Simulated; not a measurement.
# Pb wire along [110], 3 atoms a period: bands by functional and under strain

What gap, if any, does the Pb wire along [110], 3 atoms a period have, and how does it change with the functional and under strain?

Program: an electronic-structure code. Level of theory: DFT PBE, plane waves, PAW; relaxation of a wire's period, in the first sound run; inputs show where later runs differ. Results are calculated unless marked as measured.

## (1) The starting structure

The cell holds 3 atoms: 3 Pb. Cell: a = 9.315 Å, b = 10.357 Å, c = 3.557 Å, α = 90.0°, β = 90.0°, γ = 90.0°. Vacuum lies along a and b. The structure's axis is c.

## (2) The relaxed wire

Band widths follow the bond lengths, so the wire is relaxed first. The atoms and the third cell vector are free; the box across stays fixed as vacuum. A Fermi-Dirac smearing is set since the result may be a metal. The pressure printed is a third of the stress's trace over the whole box, vacuum included; only the stress along the axis is relaxed.

File input.yaml:

```yaml
crystal:
  lattice:
    - [9.315, 0.0, 0.0]
    - [0.0, 10.357, 0.0]
    - [0.0, 0.0, 3.5567471094]
  atoms:
    - { symbol: Pb, position: [0.365002684, 0.32828039, 0.0] }
    - { symbol: Pb, position: [0.634997316, 0.499987791, 0.5] }
    - { symbol: Pb, position: [0.365002684, 0.671695193, 0.0] }
kpoints:
  mp_grid: { grid: [1, 1, 23] }
scf:
  occupations: { method: fermi_dirac, width: 0.05 }
hamiltonian:
  xc: pbe
relax:
  cell: { fix: [a, b, alpha, beta, gamma] }
  max_steps: 60
```

Started as:

```
$ dft run input.yaml --threads 8 --pin off --max-ram 16384MiB --backend cpu --events-out ev --progress --plain --runs-dir out
```

Numbers of over 12 decimals in the logs are rounded to 6 here.

Log:

```text
Engine: dft, x86_64-unknown-linux-gnu
Pseudopotentials: kind: paw
Pseudopotential: Pb, paw, valence charge 14, recommended cutoff 420 eV (normal), Pb.paw
Functional definition: PBE
  parameter kappa = 0.804
  parameter beta = 0.066725
  exchange = pbe_x(kappa = kappa, mu = beta*pi^2/3)
  correlation = pbe_c(beta = beta)
Crystal: 3 atoms, lattice volume = 343.139 Å³
Basis set: ecut = 420 eV, 6663 PW (Γ), exchange–correlation on 128×144×48 points (8 copies of the dense FFT grid, shifted against one another)
Bands: 26, of which v1, the nominal top of the filled ones, is band 21 counted from 1 (20 counted from 0)
Symmetry: 4 space group operations
Space group: Pmm2 (ITA 25), of the structure as read, at distance tolerance 7.0e-5 Å
k-points: 12 of 23
Non-local potential: Pb, projectors of the file, l = 0: 2, l = 1: 2, l = 2: 2, l = 3: 2
PAW form: soft (Blöchl's): semilocal exchange-correlation on the pseudo side does not see the compensation charge
PAW one-centre angular grid: Pb, 590 points (default); XC on 64 Gauss nodes
Initial density: superposition of atomic densities (neutral atoms: chi_scale 0, normalization atom), corrected by the library's trained network
Initial wavefunctions: pseudopotential atomic-orbital guess
Functional: x = pbe(κ = 0.804, μ = 0.219515), c = pbe(β = 0.066725)
SCF iter   1: F=—  HF=-35717.564753 eV  |F-HF|=—  |Δ(HF+E_count)|=         —  Δρ=2.31e-3  dr2=4.82e-2  ethr=1.77e-3  ⟨swp⟩=7.1  Hψ=1576  notcnv=0
preconditioner: auto → LDOS  [metal: Δε(μ)=0.098 eV  Ē_g=15.155 eV  σ=0.050 eV  W_gap=0.45  n_scr=36 (ndim 8)  ℏωp=13.0 eV  f_vac=0.553  D(μ)=1.98/eV (n_scr^D=8)  β→1.0]
SCF iter   2: F=—  HF=-35717.552463 eV  |F-HF|=—  |Δ(HF+E_count)|=   1.23e-2  Δρ=8.17e-4  dr2=2.69e-3  ethr=1.15e-4  ⟨swp⟩=2.8  Hψ=555  notcnv=0  defer=4
SCF iter   3: F=—  HF=-35717.554095 eV  |F-HF|=—  |Δ(HF+E_count)|=   1.63e-3  Δρ=4.67e-4  dr2=1.34e-3  ethr=6.41e-6  ⟨swp⟩=2.0  Hψ=616  notcnv=0  defer=4
SCF iter   4: F=—  HF=-35717.553831 eV  |F-HF|=—  |Δ(HF+E_count)|=   2.64e-4  Δρ=1.04e-4  dr2=8.39e-5  ethr=3.18e-6  ⟨swp⟩=2.0  Hψ=561  notcnv=0  defer=4
SCF iter   5: F=—  HF=-35717.553924 eV  |F-HF|=—  |Δ(HF+E_count)|=   9.31e-5  Δρ=3.08e-5  dr2=7.05e-6  ethr=2.00e-7  ⟨swp⟩=2.2  Hψ=412  notcnv=0  defer=4
SCF iter   6: F=—  HF=-35717.553926 eV  |F-HF|=—  |Δ(HF+E_count)|=   1.96e-6  Δρ=1.13e-5  dr2=6.15e-7  ethr=1.68e-8  ⟨swp⟩=2.5  Hψ=571  notcnv=0  defer=4
SCF iter   7: F=-35717.553927 eV  HF=-35717.553927 eV  |F-HF|=9.86e-9  |Δ(HF+E_count)|=   3.64e-7  Δρ=3.36e-6  dr2=7.35e-8  ethr=2.38e-10  ⟨swp⟩=5.2  Hψ=1261  notcnv=0
SCF 1 converged in 7 iterations: F = -35717.553927 eV  dr2 = 7.35e-8
  greatest PAW one-centre occupation: 0.979 electrons in one spin orbital (limit 2), on the Pb atom at site 0 (counted from 0), in its partial waves of l = 2
relax step   1: F+E_penalty+E_count = -35717.55392653 eV  Δ(F+E_penalty+E_count) = +0.000e0 eV  max|allowed force component| = 8.918e-1 eV/Å  Δτ_max = 0.0000 Å  P = -1.734 GPa  Ω = 343.139 Å³  fix = [a, b, alpha, beta, gamma]  reactions: a -1.134, b -1.295 GPa  (7 SCF iters, dr2 threshold 1.00e-7 eV, accepted)
Crystal: 3 atoms, lattice volume = 326.746 Å³
Basis set: ecut = 420 eV, 6423 PW (Γ), exchange–correlation on 128×144×48 points (8 copies of the dense FFT grid, shifted against one another)
Initial density: handed on by an earlier stage of this run
Initial wavefunctions: those handed on with the density
iter 1 solved again at ethr=2.56e-5 eV; its pass at ethr=3.10e-3 eV (dr2=1.07e-2 eV) is discarded
SCF iter   1: F=—  HF=-35717.967166 eV  |F-HF|=—  |Δ(HF+E_count)|=         —  Δρ=1.52e-3  dr2=1.04e-2  ethr=2.56e-5  ⟨swp⟩=1.8  Hψ=2204  notcnv=0
preconditioner: auto → LDOS  [metal: Δε(μ)=0.069 eV  Ē_g=15.465 eV  σ=0.050 eV  W_gap=0.33  n_scr=28 (ndim 8)  ℏωp=13.3 eV  f_vac=0.564  D(μ)=1.85/eV (n_scr^D=8)  β→1.0]
SCF iter   2: F=—  HF=-35717.965507 eV  |F-HF|=—  |Δ(HF+E_count)|=   1.66e-3  Δρ=5.76e-4  dr2=1.48e-3  ethr=2.48e-5  ⟨swp⟩=2.0  Hψ=590  notcnv=0
SCF iter   3: F=—  HF=-35717.965608 eV  |F-HF|=—  |Δ(HF+E_count)|=   1.00e-4  Δρ=3.65e-4  dr2=8.75e-4  ethr=3.52e-6  ⟨swp⟩=2.0  Hψ=588  notcnv=0
SCF iter   4: F=—  HF=-35717.965403 eV  |F-HF|=—  |Δ(HF+E_count)|=   2.05e-4  Δρ=8.12e-5  dr2=4.82e-5  ethr=2.08e-6  ⟨swp⟩=2.0  Hψ=565  notcnv=0
SCF iter   5: F=—  HF=-35717.965473 eV  |F-HF|=—  |Δ(HF+E_count)|=   7.05e-5  Δρ=3.32e-5  dr2=6.68e-6  ethr=1.15e-7  ⟨swp⟩=2.3  Hψ=563  notcnv=0
SCF iter   6: F=-35717.965473 eV  HF=-35717.965473 eV  |F-HF|=9.07e-8  |Δ(HF+E_count)|=   7.00e-7  Δρ=6.49e-6  dr2=1.97e-7  ethr=7.14e-10  ⟨swp⟩=4.5  Hψ=1486  notcnv=0
SCF 2 converged in 6 iterations: F = -35717.965473 eV  dr2 = 1.97e-7
  greatest PAW one-centre occupation: 0.979 electrons in one spin orbital (limit 2), on the Pb atom at site 2 (counted from 0), in its partial waves of l = 2
relax step   2: F+E_penalty+E_count = -35717.96547275 eV  Δ(F+E_penalty+E_count) = -4.115e-1 eV  max|allowed force component| = 1.585e-1 eV/Å  Δτ_max = 0.1185 Å  P = -0.783 GPa  Ω = 326.746 Å³  energy of the carried Pulay correction = +6.430e-4 eV  fix = [a, b, alpha, beta, gamma]  reactions: a -0.289, b -0.459 GPa  (6 SCF iters, dr2 threshold 3.00e-7 eV, accepted)
Crystal: 3 atoms, lattice volume = 309.998 Å³
Basis set: ecut = 420 eV, 6099 PW (Γ), exchange–correlation on 128×144×48 points (8 copies of the dense FFT grid, shifted against one another)
iter 1 solved again at ethr=1.80e-5 eV; its pass at ethr=3.10e-3 eV (dr2=7.56e-3 eV) is discarded
SCF iter   1: F=—  HF=-35718.057418 eV  |F-HF|=—  |Δ(HF+E_count)|=         —  Δρ=1.01e-3  dr2=7.72e-3  ethr=1.80e-5  ⟨swp⟩=2.1  Hψ=2227  notcnv=0
preconditioner: auto → LDOS  [metal: Δε(μ)=0.019 eV  Ē_g=15.615 eV  σ=0.050 eV  W_gap=0.10  n_scr=30 (ndim 8)  ℏωp=13.7 eV  f_vac=0.569  D(μ)=2.31/eV (n_scr^D=8)  β→1.0]
SCF iter   2: F=—  HF=-35718.056010 eV  |F-HF|=—  |Δ(HF+E_count)|=   1.41e-3  Δρ=5.29e-4  dr2=1.22e-3  ethr=1.80e-5  ⟨swp⟩=2.0  Hψ=597  notcnv=0
SCF iter   3: F=—  HF=-35718.056092 eV  |F-HF|=—  |Δ(HF+E_count)|=   8.13e-5  Δρ=3.44e-4  dr2=7.75e-4  ethr=2.90e-6  ⟨swp⟩=2.2  Hψ=594  notcnv=0
SCF iter   4: F=—  HF=-35718.055912 eV  |F-HF|=—  |Δ(HF+E_count)|=   1.80e-4  Δρ=7.04e-5  dr2=2.99e-5  ethr=1.84e-6  ⟨swp⟩=2.0  Hψ=563  notcnv=0
SCF iter   5: F=—  HF=-35718.056004 eV  |F-HF|=—  |Δ(HF+E_count)|=   9.21e-5  Δρ=2.14e-5  dr2=2.99e-6  ethr=7.13e-8  ⟨swp⟩=2.5  Hψ=563  notcnv=0
SCF iter   6: F=-35718.056004 eV  HF=-35718.056004 eV  |F-HF|=4.97e-8  |Δ(HF+E_count)|=   1.07e-7  Δρ=5.40e-6  dr2=1.20e-7  ethr=7.14e-10  ⟨swp⟩=4.1  Hψ=1452  notcnv=0
SCF 3 converged in 6 iterations: F = -35718.056004 eV  dr2 = 1.20e-7
relax step   3: F+E_penalty+E_count = -35718.05600359 eV  Δ(F+E_penalty+E_count) = -9.053e-2 eV  max|allowed force component| = 2.898e-1 eV/Å  Δτ_max = 0.0467 Å  P = +0.080 GPa  Ω = 309.998 Å³  energy of the carried Pulay correction = +1.358e-3 eV  fix = [a, b, alpha, beta, gamma]  reactions: a +0.216, b -0.018 GPa  (6 SCF iters, dr2 threshold 3.00e-7 eV, accepted)
[...]
relax step   4: F+E_penalty+E_count = -35718.07182902 eV  Δ(F+E_penalty+E_count) = -1.583e-2 eV  max|allowed force component| = 8.101e-2 eV/Å  Δτ_max = 0.0579 Å  P = -0.090 GPa  Ω = 307.942 Å³  energy of the carried Pulay correction = +1.450e-3 eV  fix = [a, b, alpha, beta, gamma]  reactions: a -0.055, b -0.139 GPa  (6 SCF iters, dr2 threshold 3.00e-7 eV, accepted)
[...]
relax step   5: F+E_penalty+E_count = -35718.07373547 eV  Δ(F+E_penalty+E_count) = -1.906e-3 eV  max|allowed force component| = 1.111e-2 eV/Å  Δτ_max = 0.0317 Å  P = -0.100 GPa  Ω = 305.347 Å³  energy of the carried Pulay correction = +1.568e-3 eV  fix = [a, b, alpha, beta, gamma]  reactions: a -0.185, b -0.209 GPa  (5 SCF iters, dr2 threshold 3.00e-7 eV, accepted)
[...]
relax step   6: F+E_penalty+E_count = -35718.07396210 eV  Δ(F+E_penalty+E_count) = -2.266e-4 eV  max|allowed force component| = 3.094e-3 eV/Å  Δτ_max = 0.0067 Å  P = -0.124 GPa  Ω = 306.380 Å³  energy of the carried Pulay correction = +1.521e-3 eV  fix = [a, b, alpha, beta, gamma]  reactions: a -0.163, b -0.193 GPa  (6 SCF iters, dr2 threshold 2.15e-8 eV, accepted)
Initial wavefunctions: pseudopotential atomic-orbital guess (no wavefunctions were taken with the density)
iter 1 solved again at ethr=2.73e-7 eV; its pass at ethr=3.10e-3 eV (dr2=1.15e-4 eV) is discarded
SCF iter   1: F=—  HF=-35718.072939 eV  |F-HF|=—  |Δ(HF+E_count)|=         —  Δρ=7.39e-5  dr2=2.82e-6  ethr=2.73e-7  ⟨swp⟩=3.6  Hψ=2538  notcnv=0
preconditioner: auto → LDOS  [metal: Δε(μ)=0.048 eV  Ē_g=15.584 eV  σ=0.050 eV  W_gap=0.23  n_scr=30 (ndim 8)  ℏωp=13.7 eV  f_vac=0.566  D(μ)=2.48/eV (n_scr^D=8)  β→1.0]
SCF iter   2: F=—  HF=-35718.073035 eV  |F-HF|=—  |Δ(HF+E_count)|=   9.58e-5  Δρ=1.59e-5  dr2=5.35e-7  ethr=6.71e-9  ⟨swp⟩=2.0  Hψ=565  notcnv=0
SCF iter   3: F=—  HF=-35718.073035 eV  |F-HF|=—  |Δ(HF+E_count)|=   2.23e-7  Δρ=4.29e-6  dr2=4.26e-8  ethr=1.27e-9  ⟨swp⟩=2.0  Hψ=566  notcnv=0
SCF iter   4: F=—  HF=-35718.073035 eV  |F-HF|=—  |Δ(HF+E_count)|=   1.23e-8  Δρ=6.59e-7  dr2=9.26e-10  ethr=1.01e-10  ⟨swp⟩=2.0  Hψ=567  notcnv=0
SCF iter   5: F=—  HF=-35718.073035 eV  |F-HF|=—  |Δ(HF+E_count)|=  7.28e-12  Δρ=1.47e-7  dr2=1.07e-10  ethr=2.20e-12  ⟨swp⟩=2.0  Hψ=566  notcnv=0
SCF iter   6: F=-35718.073035 eV  HF=-35718.073035 eV  |F-HF|=2.18e-11  |Δ(HF+E_count)|=  7.28e-12  Δρ=2.64e-8  dr2=2.91e-12  ethr=1.00e-12  ⟨swp⟩=7.0  Hψ=1650  notcnv=0
SCF 7 converged in 6 iterations: F = -35718.073035 eV  dr2 = 2.91e-12
relax step   7: F+E_penalty+E_count = -35718.07303490 eV  Δ(F+E_penalty+E_count) = +9.272e-4 eV  max|allowed force component| = 3.111e-3 eV/Å  Δτ_max = 0.0000 Å  P = -0.127 GPa  Ω = 306.380 Å³  fix = [a, b, alpha, beta, gamma]  reactions: a -0.165, b -0.195 GPa  stress off target by 2.20e-2 GPa on what of the cell is left free  SCF on the basis re-selected at this cell (its energy is not comparable with the rows above)  (6 SCF iters)
basis re-selected at this cell: Δ(F+E_penalty+E_count) = +9.272e-4 eV, ΔP = -0.003 GPa vs the last step (what re-selecting the basis moved, of the pressure what is left beyond the Pulay correction that the steps carried, after the strain that the cell walked since its last selection, with what the two solves' SCF thresholds leave and, on support functions, any second-order correction that the steps lacked; it is no m [...]
SCF converged after 6 iterations
Free energy (F): -35718.073035 eV
Harris-Foulkes:  -35718.073035 eV  (|F-HF|=2.18e-11)
Internal energy: -35718.053404 eV  (E = F + TS)
E sigma→0 (E₀):  -35718.063219 eV
Entropy (-TS):   -0.019631 eV (-6.544 meV/atom)
Fermi energy:    0.390069 eV
--- Per-component energies (eV) ---
  E_band       = -542.431246
  E_kinetic    = 864.882646
  E_local      = -9003.543308  (includes V_loc(G=0)·N_el)
  E_nonlocal   = 1048.601507
  E_hartree    = 3973.749831
  E_xc         = -659.443464
  E_vxc        = -393.508563  (∫ρ·V_xc dr)
  E_paw        = -31217.917062  (= ΣΔE_a)
  E_vpaw       = -1006.363362  (= ΣTr[D̂ρ^β])
  E_aug_tail   = 0.000145  (compensation charges beyond the density's cutoff)
  E_ewald      = -724.383700
  E_smearing   = -0.019631  (= −TS)
  E_closure    = 0.000000  (closes the sum)
  Σ components = -35718.073035   (vs F -35718.073035, Δ=0.00e0)
--- Forces (eV/Å), atoms counted from 1 ---
  atom   1  Pb    -0.00155547    -0.00180508     0.00000000
  atom   2  Pb     0.00311095     0.00000000     0.00000000
  atom   3  Pb    -0.00155547     0.00180508     0.00000000
  max |Σ_I F_I| component: 1.02e-8 eV/Å
--- Stress (GPa, compression-positive) ---
       -0.164770       0.000000       0.000000
        0.000000      -0.194654       0.000000
        0.000000       0.000000      -0.021961
  P = ⅓ Tr σ = -0.1271 GPa (-1.271 kbar)
--- Relaxed structure (6 steps of the walk, 6 accepted, 1 SCFs on fresh bases) ---
  F+E_penalty+E_count = -35718.07303490 eV   max|allowed force component| = 3.111e-3 eV/Å   (the final SCF, on the basis selected at the relaxed cell)
  cell:  # Å, volume = 306.3798 Å³
    - [9.315, 0.0, 0.0]
    - [0.0, 10.357, 0.0]
    - [0.0, 0.0, 3.175728]
  atoms:
    - { symbol: Pb, position: [0.366515, 0.343540, 0.0] }
    - { symbol: Pb, position: [0.631974, 0.499988, 0.5] }
    - { symbol: Pb, position: [0.366515, 0.656436, 0.0] }
```

Wall time 7.5 s (8 threads of Intel Xeon Platinum 8488C (Sapphire Rapids), shared host); peak memory 0.8 GiB.

Step by step:

```csv
step,energy less that of the first step (eV),largest force component (eV/Å),pressure (GPa),volume (Å³)
1,0.0000,0.8918,-1.73,343.14
2,-0.4115,0.1585,-0.78,326.75
3,-0.5021,0.2898,0.08,310.00
4,-0.5179,0.0810,-0.09,307.94
5,-0.5198,0.0111,-0.10,305.35
6,-0.5200,0.0031,-0.12,306.38
7*,-0.5191,0.0031,-0.13,306.38
```

Relaxation steps marked * repeat the geometry before them on a plane-wave basis chosen anew for their cell, so energy and pressure can jump there.

The run keeps the 4 symmetry operations that it works with, so distortions that break them were not tested.

```csv
cell as run,before,after,change
c (Å),3.557,3.176,-10.7 %
```

The atoms that moved most (Å, along periodic axes as changes of fractional coordinates times the final cell, across vacuum about the mean position):

```csv
atom,dx,dy,dz,length
Pb3,0.014,-0.158,0.000,0.159
Pb1,0.014,0.158,0.000,0.159
Pb2,-0.028,0.000,0.000,0.028
```

The relaxed structure:

```
Pb
1.0
     9.31500    0.00000    0.00000
     0.00000   10.35700    0.00000
     0.00000    0.00000    3.17573
Pb
3
Direct
  0.36651 0.34354 0.00000
  0.63197 0.49999 0.50000
  0.36651 0.65644 0.00000
```

This step gave:

- energy at zero smearing: -35718.0632 eV
- cell length along the wire: 3.176 Å

The cell's length comes to 3.176 Å with spin left out.

(Continued in part 2 of 3.)

[Logs are printed without paths, hosts, clocks, repeated set-up lines and the standing remarks that a program may print on its own settings, such as how far it seeks lower states.]

[Hosts, paths, dates, database ids (printed as entryN), source tags and the programs' standing remarks are cut or masked in the printed files.]
